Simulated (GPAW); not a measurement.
# A Zn chain with one S atom in line: converging a transmission, part 2 of 4

Aim: the cheapest settings that leave the conductance of a Zn chain with one S atom in line unchanged.

GPAW 26.7.0; GPAW LCAO, PAW setups; Landauer transmission from Green's functions with principal layers (ASE), zero bias.

So far, conductance (G₀): step 2 (base settings) 0.339; step 4 (energies [-2, 2, 0.1] eV) 0.326; step 5 (energies [-2, 2, 0.025] eV) 0.342; step 6 (energies [-2, 2, 0.0125] eV) 0.342; step 8 (varying the density threshold: conv = 0.1) 0.363.

## (9) Density threshold: conv = 0.01

run.py reads:

```python
import json
import numpy as np
from ase import Atoms
from ase.transport.calculators import TransportCalculator
from gpaw import GPAW, FermiDirac
from gpaw.lcao.tools import get_lcao_hamiltonian
from scipy.linalg import eigh

# The junction with lead layers at both ends, along the third cell vector
device = Atoms(
    ['Zn', 'Zn', 'Zn', 'Zn', 'Zn', 'Zn', 'S', 'Zn', 'Zn', 'Zn', 'Zn', 'Zn', 'Zn'],
    positions=[
        [4.50000, 4.50000, 1.30000],
        [4.50000, 4.50000, 3.90000],
        [4.50000, 4.50000, 6.50000],
        [4.50000, 4.50000, 9.10000],
        [4.50000, 4.50000, 11.70000],
        [4.50000, 4.50000, 14.30000],
        [4.50000, 4.50000, 16.51630],
        [4.50000, 4.50000, 18.73260],
        [4.50000, 4.50000, 21.33260],
        [4.50000, 4.50000, 23.93260],
        [4.50000, 4.50000, 26.53260],
        [4.50000, 4.50000, 29.13260],
        [4.50000, 4.50000, 31.73260]],
    cell=[[9.0, 0.0, 0.0], [0.0, 9.0, 0.0], [0.0, 0.0, 33.0326]],
    pbc=True)

# One principal layer of the lead: the first 4 atoms of the device
lead = Atoms(
    ['Zn', 'Zn', 'Zn', 'Zn'],
    positions=[
        [4.50000, 4.50000, 1.30000],
        [4.50000, 4.50000, 3.90000],
        [4.50000, 4.50000, 6.50000],
        [4.50000, 4.50000, 9.10000]],
    cell=[[9.0, 0.0, 0.0], [0.0, 9.0, 0.0], [0.0, 0.0, 10.4]],
    pbc=True)

settings = dict(mode='lcao', basis='dzp', xc='PBE', h=0.2,
                occupations=FermiDirac(0.1), maxiter=250,
                mixer=dict(beta=0.1, nmaxold=8, weight=100.0),
                convergence=dict(density=0.01))
energies = np.arange(-2, 2 + 1e-9, 0.05)
eta = 0.0001
n1, n2 = 1, 1
# k and -k transmit alike, so half of the mesh across the current serves
mesh = [(i, j) for i in range(n1) for j in range(n2) if (i, j) <= (-i % n1, -j % n2)]
weights = np.array([1 if (i, j) == (-i % n1, -j % n2) else 2 for i, j in mesh]) / (n1 * n2)

# [... helper functions left out ...]
fermi_lead = ground_state(lead, (1, 1, 11), 'lead.txt')
fermi_device = ground_state(device, (1, 1, 3), 'device.txt')
# [... loop over the mesh left out, but for ...]
        # Shift the lead onto the potential of the device's first layer
        shift = ((H[:, 0, 0] - H0[:, 0, 0]) / S0[0, 0]).real.mean()
# [...]
kT = 8.617333e-5 * 500
bias = [0.1, 0.2, 0.5, 1.0, 1.5, 2.0]
# [... integrals and printing left out ...]
```

On the command line:

```bash
$ OMP_NUM_THREADS=1 OPENBLAS_NUM_THREADS=2 python run.py
```

What it wrote:

```text
basis functions: device 265, principal layer 84
Fermi level: lead -1.7801 eV, device -2.1728 eV; lead shifted by 0.0103 eV
largest coupling past the next layer 2.45e-07 eV, largest misfit of the first layer 0.145 eV
  E-E_F (eV)   T (one spin)  [channel counts left out]
    -2.000    4.9967e-01
    -1.950    5.0219e-01
    -1.900    5.0460e-01
    -1.850    5.0689e-01
    -1.800    5.0906e-01
    -1.750    5.1110e-01
    -1.700    5.1303e-01
    -1.650    5.1483e-01
    -1.600    5.1654e-01
    -1.550    5.1814e-01
    -1.500    5.1965e-01
    -1.450    5.2109e-01
    -1.400    5.2246e-01
    -1.350    5.2377e-01
    -1.300    5.2504e-01
    -1.250    5.2627e-01
[...]
1.650    1.0472e+00
     1.700    1.0664e+00
     1.750    1.0860e+00
     1.800    1.1059e+00
     1.850    1.1263e+00
     1.900    1.1471e+00
     1.950    1.1684e+00
     2.000    1.1902e+00
conductance at 500 K: 0.36267 G0 a cell; thermopower 40.64 uV/K
current from the zero-bias T(E) at 0.1 V: 2.7825 uA
current from the zero-bias T(E) at 0.2 V: 5.4101 uA
current from the zero-bias T(E) at 0.5 V: 11.981 uA
current from the zero-bias T(E) at 1.0 V: 22.158 uA
current from the zero-bias T(E) at 1.5 V: 34.624 uA
current from the zero-bias T(E) at 2.0 V: 59.6 uA
```

Wall time 42 s (2 threads of Intel Xeon 6975P-C (Granite Rapids), shared host); peak memory 1.1 GiB.

One spin. The transmission, zone mean by energy, zero at the Fermi level:

| energy (eV) | transmission, zone mean |
| --- | --- |
| -2.000 | 0.500 |
| -1.800 | 0.509 |
| -1.600 | 0.517 |
| -1.400 | 0.522 |
| -1.200 | 0.527 |
| -1.000 | 0.532 |
| -0.800 | 0.535 |
| -0.700 | 0.536 |
| -0.600 | 0.535 |
| -0.400 | 0.527 |
| -0.200 | 0.496 |
| 0.000 | 0.392 |
| 0.200 | 7.4e-8 |
| 0.400 | 0.00104 |
| 0.600 | 0.00667 |
| 0.800 | 0.833 |
| 1.000 | 0.880 |
| 1.200 | 0.909 |
| 1.400 | 0.960 |
| 1.600 | 1.03 |
| 1.800 | 1.11 |
| 2.000 | 1.19 |

Not self-consistent under bias; the bias window is split evenly. Current through one cell, from the zero-bias transmission against bias:

| bias (V) | current through one cell, from the zero-bias transmission (μA) |
| --- | --- |
| 0.100 | 2.78 |
| 0.200 | 5.41 |
| 0.500 | 12.0 |
| 1.000 | 22.2 |
| 1.500 | 34.6 |
| 2.000 | 59.6 |

The conductance, 0.363 G₀, lies 6.8 % above that of the base run. At 0.2 eV T drops to or jumps from 7.4e-8 where the lead's channel count changes: a band edge of the lead lies in the thermal window, and enters the average.

## (10) Density threshold: conv = 0.001

Changes to run.py since step 9:

```diff
@@ -42,3 +42,3 @@
                 mixer=dict(beta=0.1, nmaxold=8, weight=100.0),
-                convergence=dict(density=0.01))
+                convergence=dict(density=0.001))
 energies = np.arange(-2, 2 + 1e-9, 0.05)
```

What it wrote:

```text
basis functions: device 265, principal layer 84
Fermi level: lead -1.7968 eV, device -2.1647 eV; lead shifted by 0.0442 eV
largest coupling past the next layer 2.45e-07 eV, largest misfit of the first layer 0.093 eV
  E-E_F (eV)   T (one spin)  channels
    -2.000    4.9705e-01    1.0000
    -1.950    4.9955e-01    1.0000
    -1.900    5.0198e-01    1.0000
[...]
1.950    1.1787e+00    3.0000
     2.000    1.1996e+00    3.0000
conductance at 500 K: 0.33989 G0 a cell; thermopower 36.63 uV/K
current from the zero-bias T(E) at 0.1 V: 2.6135 uA
current from the zero-bias T(E) at 0.2 V: 5.1101 uA
current from the zero-bias T(E) at 0.5 V: 11.41 uA
current from the zero-bias T(E) at 1.0 V: 21.151 uA
current from the zero-bias T(E) at 1.5 V: 32.556 uA
current from the zero-bias T(E) at 2.0 V: 57.361 uA
```

It took 44 s on 2 threads; peak memory 1.1 GiB.

One spin. The transmission, zone mean by energy, zero at the Fermi level:

| energy (eV) | transmission, zone mean |
| --- | --- |
| -2.00 | 0.497 |
| -1.85 | 0.504 |
| -1.70 | 0.511 |
| -1.60 | 0.515 |
| -1.45 | 0.520 |
| -1.30 | 0.525 |
| -1.15 | 0.528 |
| -1.05 | 0.530 |
| -0.90 | 0.530 |
| -0.75 | 0.528 |
| -0.60 | 0.522 |
| -0.50 | 0.515 |
| -0.35 | 0.497 |
| -0.20 | 0.464 |
| -0.05 | 0.397 |
| 0.00 | 0.360 |
| 0.05 | 0.310 |
| 0.20 | 4.1e-7 |
| 0.35 | 9.7e-4 |
| 0.50 | 0.00359 |
| 0.60 | 0.00744 |
| 0.75 | 0.0183 |
| 0.90 | 0.949 |
| 1.05 | 0.932 |
| 1.15 | 0.935 |
| 1.30 | 0.956 |
| 1.45 | 0.994 |
| 1.60 | 1.04 |
| 1.70 | 1.08 |
| 1.85 | 1.14 |
| 2.00 | 1.20 |

The conductance equals that of the base run to 0.2 %.

## (11) Density threshold: conv = 1e-06

Changes to run.py since step 10:

```diff
@@ -42,3 +42,3 @@
                 mixer=dict(beta=0.1, nmaxold=8, weight=100.0),
-                convergence=dict(density=0.001))
+                convergence=dict(density=1e-06))
 energies = np.arange(-2, 2 + 1e-9, 0.05)
```

What it wrote:

```text
basis functions: device 265, principal layer 84
Fermi level: lead -1.7961 eV, device -2.1649 eV; lead shifted by 0.0447 eV
largest coupling past the next layer 2.45e-07 eV, largest misfit of the first layer 0.091 eV
  E-E_F (eV)   T (one spin)  channels
    -2.000    4.9747e-01    1.0000
    -1.950    4.9996e-01    1.0000
    -1.900    5.0239e-01    1.0000
[...]
1.950    1.1788e+00    3.0000
     2.000    1.1997e+00    3.0000
conductance at 500 K: 0.33949 G0 a cell; thermopower 36.57 uV/K
current from the zero-bias T(E) at 0.1 V: 2.6105 uA
current from the zero-bias T(E) at 0.2 V: 5.1047 uA
current from the zero-bias T(E) at 0.5 V: 11.4 uA
current from the zero-bias T(E) at 1.0 V: 21.136 uA
current from the zero-bias T(E) at 1.5 V: 32.545 uA
current from the zero-bias T(E) at 2.0 V: 57.382 uA
```

The job ended after 59 s (2 threads; peak memory 1.1 GiB).

One spin. Transmission, zone mean against energy, zero at the Fermi level:

| energy (eV) | transmission, zone mean |
| --- | --- |
| -2.00 | 0.497 |
| -1.90 | 0.502 |
| -1.80 | 0.507 |
| -1.70 | 0.511 |
| -1.55 | 0.517 |
| -1.45 | 0.521 |
| -1.35 | 0.524 |
| -1.25 | 0.527 |
| -1.15 | 0.529 |
| -1.05 | 0.530 |
| -0.90 | 0.531 |
| -0.80 | 0.530 |
| -0.70 | 0.527 |
| -0.60 | 0.523 |
| -0.50 | 0.515 |
| -0.40 | 0.504 |
| -0.25 | 0.477 |
| -0.15 | 0.446 |
| -0.05 | 0.396 |
| 0.00 | 0.359 |
| 0.05 | 0.310 |
| 0.15 | 0.132 |
| 0.25 | 3.5e-8 |
| 0.40 | 0.00160 |
| 0.50 | 0.00362 |
| 0.60 | 0.00747 |
| 0.70 | 0.0140 |
| 0.80 | 0.974 |
| 0.90 | 0.950 |
| 1.05 | 0.934 |
| 1.15 | 0.936 |
| 1.25 | 0.947 |
| 1.35 | 0.967 |
| 1.45 | 0.995 |
| 1.55 | 1.03 |
| 1.70 | 1.08 |
| 1.80 | 1.12 |
| 1.90 | 1.16 |
| 2.00 | 1.20 |

The conductance equals that of the base run to 0.2 %.

## (12) Convergence in the density threshold

The runs and the base run on one axis.

This step: convergence of the conductance (GPAW 26.7.0).

Conductance against log10 of the density threshold:

| log10 of the density threshold | conductance (G₀) |
| --- | --- |
| -6.00 | 0.339 |
| -4.00 | 0.339 |
| -3.00 | 0.340 |
| -2.00 | 0.363 |
| -1.00 | 0.363 |

## (13) Width of the vacuum box

The images of the wire across the vacuum must not overlap or polarise each other.

This step: GPAW LCAO, PAW setups; Landauer transmission from Green's functions with principal layers (ASE), zero bias (GPAW 26.7.0).

The cell differs from the one that the last finished run ended in (a 9.000 → 5.000 Å, b 9.000 → 5.000 Å).

run.py reads:

```python
import json
import numpy as np
from ase import Atoms
from ase.transport.calculators import TransportCalculator
from gpaw import GPAW, FermiDirac
from gpaw.lcao.tools import get_lcao_hamiltonian
from scipy.linalg import eigh

# The junction with lead layers at both ends, along the third cell vector
device = Atoms(
    ['Zn', 'Zn', 'Zn', 'Zn', 'Zn', 'Zn', 'S', 'Zn', 'Zn', 'Zn', 'Zn', 'Zn', 'Zn'],
    positions=[
        [2.50000, 2.50000, 1.30000],
        [2.50000, 2.50000, 3.90000],
        [2.50000, 2.50000, 6.50000],
        [2.50000, 2.50000, 9.10000],
        [2.50000, 2.50000, 11.70000],
        [2.50000, 2.50000, 14.30000],
        [2.50000, 2.50000, 16.51630],
        [2.50000, 2.50000, 18.73260],
        [2.50000, 2.50000, 21.33260],
        [2.50000, 2.50000, 23.93260],
        [2.50000, 2.50000, 26.53260],
        [2.50000, 2.50000, 29.13260],
        [2.50000, 2.50000, 31.73260]],
    cell=[[5.0, 0.0, 0.0], [0.0, 5.0, 0.0], [0.0, 0.0, 33.0326]],
    pbc=True)

# One principal layer of the lead: the first 4 atoms of the device
lead = Atoms(
    ['Zn', 'Zn', 'Zn', 'Zn'],
    positions=[
        [2.50000, 2.50000, 1.30000],
        [2.50000, 2.50000, 3.90000],
        [2.50000, 2.50000, 6.50000],
        [2.50000, 2.50000, 9.10000]],
    cell=[[5.0, 0.0, 0.0], [0.0, 5.0, 0.0], [0.0, 0.0, 10.4]],
    pbc=True)

settings = dict(mode='lcao', basis='dzp', xc='PBE', h=0.2,
                occupations=FermiDirac(0.1), maxiter=250,
                mixer=dict(beta=0.1, nmaxold=8, weight=100.0),
                convergence=dict(density=0.0001))
energies = np.arange(-2, 2 + 1e-9, 0.05)
eta = 0.0001
n1, n2 = 1, 1
# k and -k transmit alike, so half of the mesh across the current serves
mesh = [(i, j) for i in range(n1) for j in range(n2) if (i, j) <= (-i % n1, -j % n2)]
weights = np.array([1 if (i, j) == (-i % n1, -j % n2) else 2 for i, j in mesh]) / (n1 * n2)

# [... helper functions left out ...]
fermi_lead = ground_state(lead, (1, 1, 11), 'lead.txt')
fermi_device = ground_state(device, (1, 1, 3), 'device.txt')
# [... loop over the mesh left out, but for ...]
        # Shift the lead onto the potential of the device's first layer
        shift = ((H[:, 0, 0] - H0[:, 0, 0]) / S0[0, 0]).real.mean()
# [...]
kT = 8.617333e-5 * 500
bias = [0.1, 0.2, 0.5, 1.0, 1.5, 2.0]
# [... integrals and printing left out ...]
```

What it wrote:

```text
basis functions: device 265, principal layer 84
Fermi level: lead -0.2399 eV, device -0.5119 eV; lead shifted by -0.1085 eV
largest coupling past the next layer 2.47e-07 eV, largest misfit of the first layer 0.143 eV
  E-E_F (eV)   T (one spin)  channels
    -2.000    6.0193e-01    1.0000
    -1.950    6.0267e-01    1.0000
    -1.900    6.0346e-01    1.0000
    -1.850    6.0429e-01    1.0000
    -1.800    6.0517e-01    1.0000
    -1.750    6.0607e-01    1.0000
    -1.700    6.0700e-01    1.0000
    -1.650    6.0795e-01    1.0000
    -1.600    6.0890e-01    1.0000
    -1.550    6.0985e-01    1.0000
    -1.500    6.1078e-01    1.0000
    -1.450    6.1168e-01    1.0000
    -1.400    6.1253e-01    1.0000
    -1.350    6.1333e-01    1.0000
    -1.300    6.1403e-01    1.0000
    -1.250    6.1462e-01    1.0000
[...]
1.650    7.5228e-01    3.0000
     1.700    7.5537e-01    3.0000
     1.750    7.5876e-01    3.0000
     1.800    7.6248e-01    3.0000
     1.850    7.6657e-01    3.0000
     1.900    7.7105e-01    3.0000
     1.950    7.7597e-01    3.0000
     2.000    7.8137e-01    3.0000
conductance at 500 K: 0.011999 G0 a cell; thermopower -407.1 uV/K
current from the zero-bias T(E) at 0.1 V: 0.1132 uA
current from the zero-bias T(E) at 0.2 V: 0.36818 uA
current from the zero-bias T(E) at 0.5 V: 3.9435 uA
current from the zero-bias T(E) at 1.0 V: 19.999 uA
current from the zero-bias T(E) at 1.5 V: 44.373 uA
current from the zero-bias T(E) at 2.0 V: 70.118 uA
```

The job ended after 61 s (2 threads; peak memory 0.72 GiB).

This step gave:

```
conductance                                             : 0.01200 G₀
largest coupling past the next principal layer          : 2.47e-7 eV
largest misfit of the first principal layer             : 0.1429 eV
shift that aligns the lead                              : -0.1085 eV
transmission at the Fermi level (one spin)              : 1.59e-8
open channels of the lead at the Fermi level (one spin) : 0
```

One spin. Transmission, zone mean against energy, zero at the Fermi level:

energy (eV), transmission, zone mean and a bar:
```
    -2.00      0.602 #######################
    -1.90      0.603 #######################
    -1.80      0.605 #######################
    -1.70      0.607 #######################
    -1.55      0.610 #######################
    -1.45      0.612 #######################
    -1.35      0.613 ########################
    -1.25      0.615 ########################
    -1.15      0.615 ########################
    -1.05      0.615 ########################
    -0.90      0.612 #######################
    -0.80      0.605 #######################
    -0.70      0.593 #######################
    -0.60      0.568 ######################
    -0.50      0.511 ####################
    -0.40      0.314 ############
    -0.25      0.000 
    -0.15      0.000 
    -0.05      0.000 
     0.00      0.000 
     0.05      0.000 
     0.15      0.195 #######
     0.25      0.594 #######################
     0.40      0.675 ##########################
     0.50      0.693 ###########################
     0.60      0.705 ###########################
     0.70      0.712 ###########################
     0.80      0.718 ############################
     0.90      0.723 ############################
     1.05      0.729 ############################
     1.15      0.732 ############################
     1.25      0.735 ############################
     1.35      0.739 ############################
     1.45      0.742 #############################
     1.55      0.747 #############################
     1.70      0.755 #############################
     1.80      0.762 #############################
     1.90      0.771 ##############################
     2.00      0.781 ##############################
```

Crossings of the lead's bands, unfolded to its shortest repeat. Table of open channels, zone mean by energy, zero at the Fermi level:

| energy (eV) | open channels, zone mean |
| --- | --- |
| -2.000 | 1 |
| -1.800 | 1 |
| -1.600 | 1 |
| -1.400 | 1 |
| -1.200 | 1 |
| -1.000 | 1 |
| -0.800 | 1 |
| -0.600 | 1 |
| -0.400 | 1 |
| -0.200 | 0 |
| 0.000 | 0 |
| 0.200 | 1 |
| 0.400 | 1 |
| 0.600 | 1 |
| 0.800 | 1 |
| 1.000 | 1 |
| 1.200 | 3 |
| 1.400 | 3 |
| 1.600 | 3 |
| 1.800 | 3 |
| 2.000 | 3 |

Not self-consistent under bias; the bias window is split evenly. Current through one cell, from the zero-bias transmission against bias:

| bias (V) | current through one cell, from the zero-bias transmission (μA) |
| --- | --- |
| 0.100 | 0.113 |
| 0.200 | 0.368 |
| 0.500 | 3.94 |
| 1.000 | 20.0 |
| 1.500 | 44.4 |
| 2.000 | 70.1 |

The conductance, 0.0120 G₀, lies a factor of 28 below that of the base run.

(Part 2 of 4 ends here.)

[Logs are printed without paths, hosts, clocks, repeated set-up lines and the standing remarks that a program may print on its own settings, such as how far it seeks lower states.]

[Hosts, paths, dates, database ids (printed as entryN), source tags and the programs' standing remarks are cut or masked in the printed files.]
